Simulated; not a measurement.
## BeSe (model cell, started as wurtzite): from the cell to its phonons

Wanted: vibrations and spectra of BeSe (model cell, started as wurtzite); the cell is already relaxed. After the zone centre comes a 3×3×2 q mesh on a 6×6×4 k mesh.

Calculated with an electronic-structure code; DFT PBEsol, scalar-relativistic, plane waves, PAW.

The structure was built from a prototype and need not be the compound's stable phase.

## (1) The structure

It takes space group P6_3mc (No. 186, hexagonal). The conventional cell has a = 3.616 Å, b = 3.616 Å, c = 5.962 Å, α = 90.00°, β = 90.00°, γ = 120.00°. Nearest to Be lie 4 Se at 2.22 to 2.23 Å. Se has 4 Be at 2.22 to 2.23 Å nearest. Farther neighbours and most contacts between anions are not listed.

## (2) Modes at Γ

The cell comes from relaxations at this level that are not shown. The zone centre comes first: it holds the modes that light can see, as far as symmetry allows. The response to a homogeneous field gives the Born charges and the dielectric tensor, and its change with displacement the Raman tensors.

File input.yaml:

```yaml
crystal:
  lattice:
    - [3.616498571, 0.0, 0.0]
    - [-1.8082492855, 3.1319796352, 0.0]
    - [0.0, 0.0, 5.9620275777]
  atoms:
    - { symbol: Be, position: [0.3333333333, 0.6666666667, 0.0005601899] }
    - { symbol: Be, position: [0.6666666667, 0.3333333333, 0.5005601899] }
    - { symbol: Se, position: [0.3333333333, 0.6666666667, 0.3744398101] }
    - { symbol: Se, position: [0.6666666667, 0.3333333333, 0.8744398101] }
kpoints:
  mp_grid: { grid: [6, 6, 4] }
hamiltonian:
  xc: pbesol
scf:
  occupations: { method: fixed }
output:
  eigenvalues: true
phonons:
  method: dfpt
  dielectric: true
  rigid_motions: translations
  raman: true
```

Run with:

```
$ dft run input.yaml --threads 4 --pin off --max-ram 7168MiB --backend cpu --events-out ev --progress --plain --runs-dir out
```

Numbers of over 12 decimals in the logs are rounded to 6 here.

Output:

```text
Engine: dft, aarch64-unknown-linux-gnu
Pseudopotentials: kind: paw
Pseudopotential: Be, paw, valence charge 2, recommended cutoff 420 eV (normal), Be.paw
Pseudopotential: Se, paw, valence charge 16, recommended cutoff 420 eV (normal), Se.paw
Functional definition: PBEsol
  exchange = pbesol_x
  correlation = pbesol_c
Crystal: 4 atoms, lattice volume = 67.531 Å³
Basis set: ecut = 420 eV, 1303 PW (Γ), exchange–correlation on 50×50×80 points (8 copies of the dense FFT grid, shifted against one another)
Bands: 22, of which v1, the nominal top of the filled ones, is band 18 counted from 1 (17 counted from 0)
Symmetry: 12 space group operations
k-points: 47 of 144 (irreducible under 2 space group operations, time reversal used)
Non-local potential: Be, projectors of the file, l = 0: 2, l = 1: 2, l = 2: 1
Non-local potential: Se, projectors of the file, l = 0: 2, l = 1: 2, l = 2: 3, l = 3: 1
PAW form: soft (Blöchl's): semilocal exchange-correlation on the pseudo side does not see the compensation charge
PAW frozen core: Be, regenerated for the run's functional, and the local potential with it (the file was generated under x = pbe(κ = 0.804, μ = 0.219515), c = pbe(β = 0.066725))
PAW frozen core: Se, regenerated for the run's functional, and the local potential with it (the file was generated under x = pbe(κ = 0.804, μ = 0.219515), c = pbe(β = 0.066725))
PAW one-centre angular grid: Be, 110 points (default); XC on 64 Gauss nodes
PAW one-centre angular grid: Se, 590 points (default); XC on 64 Gauss nodes
Initial density: superposition of atomic densities (neutral atoms: chi_scale 0, normalization atom), corrected by the library's trained network
Initial wavefunctions: pseudopotential atomic-orbital guess
Functional: x = pbesol(κ = 0.804, μ = 0.123457), c = pbesol(β = 0.046)
SCF iter   1: F=—  HF=-11032.299437 eV  |F-HF|=—  |Δ(HF+E_count)|=         —  Δρ=1.98e-3  dr2=3.73e-3  ethr=1.77e-3  ⟨swp⟩=5.4  Hψ=4326  notcnv=0  defer=69
preconditioner: auto → Resta (q_TF=auto, 2.457 Å⁻¹)  ε∞=3.9  [insulator: Δε(μ)=3.076 eV  Ē_g=10.554 eV  n_scr=22 (ndim 8)  ℏωp=18.1 eV  f_vac=0.021  ε∞_Penn≈3.9]
SCF iter   2: F=—  HF=-11032.298223 eV  |F-HF|=—  |Δ(HF+E_count)|=   1.21e-3  Δρ=1.13e-3  dr2=1.25e-3  ethr=1.04e-5  ⟨swp⟩=3.0  Hψ=2343  notcnv=0  defer=92
SCF iter   3: F=—  HF=-11032.298059 eV  |F-HF|=—  |Δ(HF+E_count)|=   1.64e-4  Δρ=3.43e-4  dr2=1.32e-4  ethr=3.47e-6  ⟨swp⟩=2.9  Hψ=1458  notcnv=0  defer=92
SCF iter   4: F=—  HF=-11032.298068 eV  |F-HF|=—  |Δ(HF+E_count)|=   9.48e-6  Δρ=6.72e-5  dr2=2.51e-6  ethr=3.67e-7  ⟨swp⟩=2.0  Hψ=1397  notcnv=0  defer=3
SCF iter   5: F=—  HF=-11032.298073 eV  |F-HF|=—  |Δ(HF+E_count)|=   4.89e-6  Δρ=9.06e-6  dr2=6.16e-8  ethr=6.97e-9  ⟨swp⟩=2.0  Hψ=1396  notcnv=0
SCF iter   6: F=—  HF=-11032.298074 eV  |F-HF|=—  |Δ(HF+E_count)|=   1.47e-7  Δρ=2.12e-6  dr2=3.47e-9  ethr=1.71e-10  ⟨swp⟩=2.0  Hψ=1401  notcnv=0  defer=1
SCF iter   7: F=-11032.298074 eV  HF=-11032.298074 eV  |F-HF|=4.73e-11  |Δ(HF+E_count)|=   5.50e-9  Δρ=3.99e-7  dr2=9.77e-11  ethr=1.00e-12  ⟨swp⟩=5.9  Hψ=6218  notcnv=0
SCF 1 converged in 7 iterations: F = -11032.298074 eV  dr2 = 9.77e-11
  greatest PAW one-centre occupation: 1.000 electrons in one spin orbital (limit 2), on the Se atom at site 3 (counted from 0), in its partial waves of l = 2
DFPT response loops at Γ: preconditioner auto → Resta (q_TF=auto, 2.457 Å⁻¹)  ε∞=4.4 (no band partly filled); β = 1.00, the filter's whole step (`scf.mixing.beta` (0.50) is not read by the response loops at its default; to damp them type it under 1.00, their step now; it binds the ground state too); Broyden in place of MSR1
── the response to a field inside a basis, on 10×10×6 k-points: an SCF that follows is theirs, and a resumed run solves both again ──
Bands: 19, of which v1, the nominal top of the filled ones, is band 18 counted from 1 (17 counted from 0)
k-points: 90
Initial density: handed on by an earlier stage of this run
Initial wavefunctions: pseudopotential atomic-orbital guess (no wavefunctions were taken with the density)
Eigensolver: Dense (90 Hₖ)
SCF iter   1: F=—  HF=-11032.297800 eV  |F-HF|=—  |Δ(HF+E_count)|=         —  Δρ=1.43e-4  dr2=9.33e-6  ethr=1.00e-1
preconditioner: auto → Resta (q_TF=auto, 2.457 Å⁻¹)  ε∞=4.7  [insulator: Δε(μ)=3.191 eV  Ē_g=9.378 eV  n_scr=22 (ndim 8)  ℏωp=18.1 eV  f_vac=0.016  ε∞_Penn≈4.7]
SCF iter   2: F=—  HF=-11032.297800 eV  |F-HF|=—  |Δ(HF+E_count)|=   5.23e-7  Δρ=7.86e-5  dr2=2.68e-6  ethr=2.59e-8
SCF iter   3: F=—  HF=-11032.297801 eV  |F-HF|=—  |Δ(HF+E_count)|=   7.92e-7  Δρ=2.86e-5  dr2=4.87e-7  ethr=7.43e-9
SCF iter   4: F=—  HF=-11032.297801 eV  |F-HF|=—  |Δ(HF+E_count)|=   1.26e-7  Δρ=5.22e-6  dr2=1.67e-8  ethr=1.35e-9
SCF iter   5: F=—  HF=-11032.297801 eV  |F-HF|=—  |Δ(HF+E_count)|=   1.47e-8  Δρ=7.41e-7  dr2=4.83e-10  ethr=4.63e-11
SCF iter   6: F=-11032.297801 eV  HF=-11032.297801 eV  |F-HF|=1.09e-11  |Δ(HF+E_count)|=  4.47e-10  Δρ=1.55e-7  dr2=2.14e-11  ethr=1.34e-12
SCF 1 converged in 6 iterations: F = -11032.297801 eV  dr2 = 2.14e-11
  greatest PAW one-centre occupation: 1.000 electrons in one spin orbital (limit 2), on the Se atom at site 2 (counted from 0), in its partial waves of l = 2
DFPT response loops at Γ: preconditioner auto → Resta (q_TF=auto, 2.457 Å⁻¹)  ε∞=4.3 (no band partly filled); β = 1.00, the filter's whole step (`scf.mixing.beta` (0.50) is not read by the response loops at its default; to damp them type it under 1.00, their step now; it binds the ground state too); Broyden in place of MSR1
DFPT response loops at Γ: mixed as the last ones told, above
WARN: field response: ε∞ stands inside a basis, on 10×10×6 points; the force constants stand on the 6×6×4 k-mesh, whose period is 11.01 times the interband length at k = (0.0000, 0.0000, 0.0000), direct gap 3.968 eV, under 14: take them and everything formed from them as unconverged, and compare with a denser kpoints.mp_grid
SCF converged after 7 iterations
Free energy (F): -11032.298074 eV
Harris-Foulkes:  -11032.298074 eV  (|F-HF|=4.73e-11)
Internal energy: -11032.298074 eV  (E = F + TS)
E sigma→0 (E₀):  -11032.298074 eV
Fermi energy:    7.090692 eV
--- Per-component energies (eV) ---
  E_band       = -768.033941
  E_kinetic    = 278.869964
  E_local      = -5037.920200  (includes V_loc(G=0)·N_el)
  E_nonlocal   = -1177.828170
  E_hartree    = 2486.207909
  E_xc         = -246.359409
  E_vxc        = -238.557980  (∫ρ·V_xc dr)
  E_paw        = -3849.085753  (= ΣΔE_a)
  E_vpaw       = 434.987921  (= ΣTr[D̂ρ^β])
  E_aug_tail   = -0.001102  (compensation charges beyond the density's cutoff)
  E_ewald      = -3488.217277
  E_core_change = 2.035964  (= ΣΔE_core)
  E_smearing   = -0.000000  (= −TS)
  E_closure    = 0.000000  (closes the sum)
  Σ components = -11032.298074   (vs F -11032.298074, Δ=0.00e0)
--- Band table (eV; the first three rows and the last of 47) ---
  k-point 0: bands = [... 14 lower, 5.8866, 6.9218, 7.0907, 7.0907, 11.0585, 11.3003, 11.8351, 11.8351]
  k-point 1: bands = [... 14 lower, 6.0326, 6.0326, 6.8747, 6.8747, 11.1636, 11.7632, 12.0597, 12.0597]
  k-point 2: bands = [... 14 lower, 6.4202, 6.4202, 6.4202, 6.4202, 11.4536, 11.4536, 12.6629, 12.6629]
  k-point 46: bands = [... 14 lower, 3.4972, 4.0825, 4.6812, 5.3855, 11.1959, 12.0993, 12.5082, 13.4689]
--- Phonons (Γ-DFPT): 4 representative perturbations + reference, on 47 of 144 k-points (Σ response iterations 12) ---
  k mesh reduced under 2 symmetry operations, with k and −k counted as one. Each operation leaves every solved perturbation unchanged. A smaller set is not considered because the run solves the response to a homogeneous field
  ASR residual: 2.573e-4 → 0.000e0 eV/Å²; symmetrization residual: 1.304e-5 eV/Å²
  ASR residual per site (eV/Å²): 2.57e-4 2.57e-4 1.15e-4 1.15e-4
  Γ frequencies (cm⁻¹): 0.00 0.00 0.00 95.13 95.13 219.75 488.03 488.03 504.35 511.12 511.12 562.39
  ε∞ (high-frequency dielectric tensor):
        6.062060     0.000000     0.000000
       -0.000000     6.062060     0.000000
        0.000000    -0.000000     6.235619
  ε⁰ (static dielectric tensor: ions relaxed, cell fixed):
        7.522645    -0.000000    -0.000000
       -0.000000     7.522645     0.000000
       -0.000000    -0.000000     7.972038
  ε⁰ − ε∞ (ionic part):
        1.460585    -0.000000    -0.000000
       -0.000000     1.460585     0.000000
       -0.000000     0.000000     1.736419
  softest optical mode at Γ: 95.13 cm⁻¹; the repairs (sum rule, projections) moved no ω² at Γ by more than (3.53 cm⁻¹)²
  Born effective charges Z* (e; rows j = field, columns β = displacement):
    site 0:
         1.45534    0.00000    0.00000
         0.00000    1.45534    0.00000
         0.00000    0.00000    1.56580
    site 1:
         1.45534   -0.00000   -0.00000
        -0.00000    1.45534   -0.00000
        -0.00000   -0.00000    1.56580
    site 2:
        -1.45534    0.00000    0.00000
        -0.00000   -1.45534   -0.00000
         0.00000   -0.00000   -1.56580
    site 3:
        -1.45534    0.00000   -0.00000
         0.00000   -1.45534    0.00000
        -0.00000   -0.00000   -1.56580
  Z* charge neutrality: 1.113e-2 e pre-enforcement
  solved inside a basis spanned on kpoints, on 10×10×6 k-points transformed towards the longest dipole: ε∞ is read to err by 2.6e-2, Z* by 2.1e-2 e (field_mesh: kpoints solves on kpoints); Z* is corrected for what the basis lacks
  Raman tensors (in the event stream and the table raman_tensors.tsv): an entry may err by 2.4e-1 Å², one of the second-order susceptibility by 4.0e-1 pm/V (basis, points and sum rule); their sum over the sites missed zero by 7.417e-5 Å² ahead of its enforcement
  optical modes at Γ without the LO–TO term, one row a degenerate level:
      ω (cm⁻¹)  modes    IR ((D/Å)²/amu)  static Raman (Å⁴/amu)  depolarisation
         95.13      2             0.0000                 1.4033           0.750
        219.75      1             0.0000                 0.0000               —
        488.03      2             0.0000                56.4332           0.750
        504.35      1            13.9851               104.3037           0.696
        511.12      2            24.1630                30.3197           0.750
        562.39      1             0.0000                 0.0000               —
  optical modes at Γ + LO–TO along q̂ = [1.0000, 0.0000, 0.0000]:
      ω (cm⁻¹)  modes    IR ((D/Å)²/amu)  static Raman (Å⁴/amu)  depolarisation
         95.13      2             0.0000                 1.4033           0.750
        219.75      1             0.0000                 0.0000               —
        488.03      2             0.0000                56.4332           0.750
        504.35      1            13.9851               104.3037           0.696
        511.12      1            12.0815                15.1599           0.750
        562.39      1             0.0000                 0.0000               —
        569.38      1            12.0815                17.1990           0.750
  optical modes at Γ + LO–TO along q̂ = [0.0000, 1.0000, 0.0000]:
      ω (cm⁻¹)  modes    IR ((D/Å)²/amu)  static Raman (Å⁴/amu)  depolarisation
         95.13      2             0.0000                 1.4033           0.750
        219.75      1             0.0000                 0.0000               —
        488.03      2             0.0000                56.4332           0.750
        504.35      1            13.9851               104.3037           0.696
        511.12      1            12.0815                15.1599           0.750
        562.39      1             0.0000                 0.0000               —
        569.38      1            12.0815                17.1990           0.750
  optical modes at Γ + LO–TO along q̂ = [0.0000, 0.0000, 1.0000]:
      ω (cm⁻¹)  modes    IR ((D/Å)²/amu)  static Raman (Å⁴/amu)  depolarisation
         95.13      2             0.0000                 1.4033           0.750
        219.75      1             0.0000                 0.0000               —
        488.03      2             0.0000                56.4332           0.750
        511.12      2            24.1630                30.3197           0.750
        562.39      1             0.0000                 0.0000               —
        570.27      1            13.9851               129.0993           0.683
```

Run time: 2.9 min. Hardware: 4 threads of Arm Neoverse V2, shared host; peak memory 1.6 GiB; 11 min of CPU time.

A gap read on the k-mesh alone can miss the band edges.

This step gave:

| Quantity | Value |
| --- | --- |
| gap on the k-mesh | 3.092 eV |
| volume per atom | 16.88 Å³ |
| sum-rule residual before enforcement | 2.57e-4 eV/Å² |
| miss of the charge sum rule | 0.01113 e |
| estimated error of the dielectric tensor | 0.02625 |
| estimated error of the Born charges | 0.02136 e |
| point group | 6mm |
| highest optical mode at the zone centre (no LO-TO term) | 562.4 cm⁻¹ |
| lowest optical zone-centre mode | 95.13 cm⁻¹ |
| mean high-frequency dielectric constant | 6.120 |
| largest Born charge (third of the trace) | 1.492 e |
| mean static dielectric constant | 7.672 |
| top of the zone-centre spectrum with the field | 570.3 cm⁻¹ |

Without the LO-TO term. Patterns of degenerate modes are one choice out of their space. Modes at Γ, with each element's share of the kinetic energy:

```csv
mode,frequency (cm⁻¹),symmetry,Be %,Se %
1,0.0,acoustic,10,90
2,0.0,acoustic,10,90
3,0.0,acoustic,10,90
4,95.1,E2,8,92
5,95.1,E2,8,92
6,219.8,B1,0,100
7,488.0,E2,92,8
8,488.0,E2,92,8
9,504.4,A1,90,10
10,511.1,E1,90,10
11,511.1,E1,90,10
12,562.4,B1,100,0
```

Displacements in mode 4 (95.1 cm⁻¹), the largest set to 1:
```
Be1 -0.04 -0.89  0.00
Be2  0.04  0.89  0.00
Se3  0.04  1.00  0.00
Se4 -0.04 -1.00  0.00
```

Displacements in mode 12 (562.4 cm⁻¹), the largest set to 1:
```
Be1  0.00  0.00  1.00
Be2  0.00  0.00 -1.00
Se3  0.00  0.00 -0.01
Se4  0.00  0.00  0.01
```

Optical modes at the zone centre, without and with the macroscopic field of the longitudinal modes; each column is sorted by frequency, so a row need not hold one and the same mode. Modes with and without the field, by row:

```csv
rank among optical modes,no field (cm⁻¹),"q along (1, 0, 0) (cm⁻¹)","q along (0, 0, 1) (cm⁻¹)"
1,95.1,95.1,95.1
2,95.1,95.1,95.1
3,219.8,219.8,219.8
4,488,488,488
5,488,488,488
6,504.4,504.4,511.1
7,511.1,511.1,511.1
8,511.1,562.4,562.4
9,562.4,569.4,570.3
```

Born charge (rows field, columns displacement) (e), principal values of the symmetric part by kind of site:

```csv
atom,atoms with these values,low,middle,high,mean
Be1,2,1.46,1.46,1.57,1.49
Se3,2,-1.57,-1.46,-1.46,-1.49
```

In full for Se3:

```
-1.46  0.00  0.00
 0.00 -1.46  0.00
 0.00  0.00 -1.57
```

High-frequency dielectric tensor:

```
6.06 0.00 0.00
0.00 6.06 0.00
0.00 0.00 6.24
```

Static dielectric tensor (ions relaxed, fixed cell):

```
7.52 0.00 0.00
0.00 7.52 0.00
0.00 0.00 7.97
```

Transverse modes. Lines of the infrared spectrum (strongest = 100):

```csv
position (cm⁻¹),label,relative intensity
95,E2,0.0
220,B1,0.0
488,E2,0.0
504,A1,58
511,E1,100
562,B1,0.0
```

Activity x (w_L - w)^4 (n + 1)/w, 532 nm, 300 K; modes without the macroscopic field alone. Raman lines, with heights relative to the strongest:

```csv
position (cm⁻¹),label,relative intensity
95,E2,19
220,B1,0.0
488,E2,57
504,A1,100
511,E1,29
562,B1,0.0
```

Static second-order susceptibility (pm/V), twice the coefficient d of second-harmonic generation. Second order susceptibility, by row:

```csv
field along,xx,yy,zz,yz,xz,xy
x,0,0,0,0,-1.61,0
y,0,0,0,-1.61,0,0
z,-1.61,-1.61,9.57,0,0,0
```

Before it was imposed, the acoustic sum rule was missed by 2.6e-4 eV/Å² and the charge sum rule by 0.011 e. Small misses are needed for a sound result but don't prove that mesh and cutoff are converged. The lowest optical mode is real, 95.1 cm⁻¹.

The log warns of the k mesh: “the force constants stand on the 6×6×4 k-mesh, whose period is 11.01 times the interband length at k = (0.0000, 0.0000, 0.0000), direct gap 3.968 eV, under 14: take them and everything formed from them as unconverged”.

(Part 1 of 2 ends here.)

[Logs are printed without paths, hosts, clocks, repeated set-up lines and the standing remarks that a program may print on its own settings, such as how far it seeks lower states.]

[Hosts, paths, dates, database ids (printed as entryN), source tags and the programs' standing remarks are cut or masked in the printed files.]
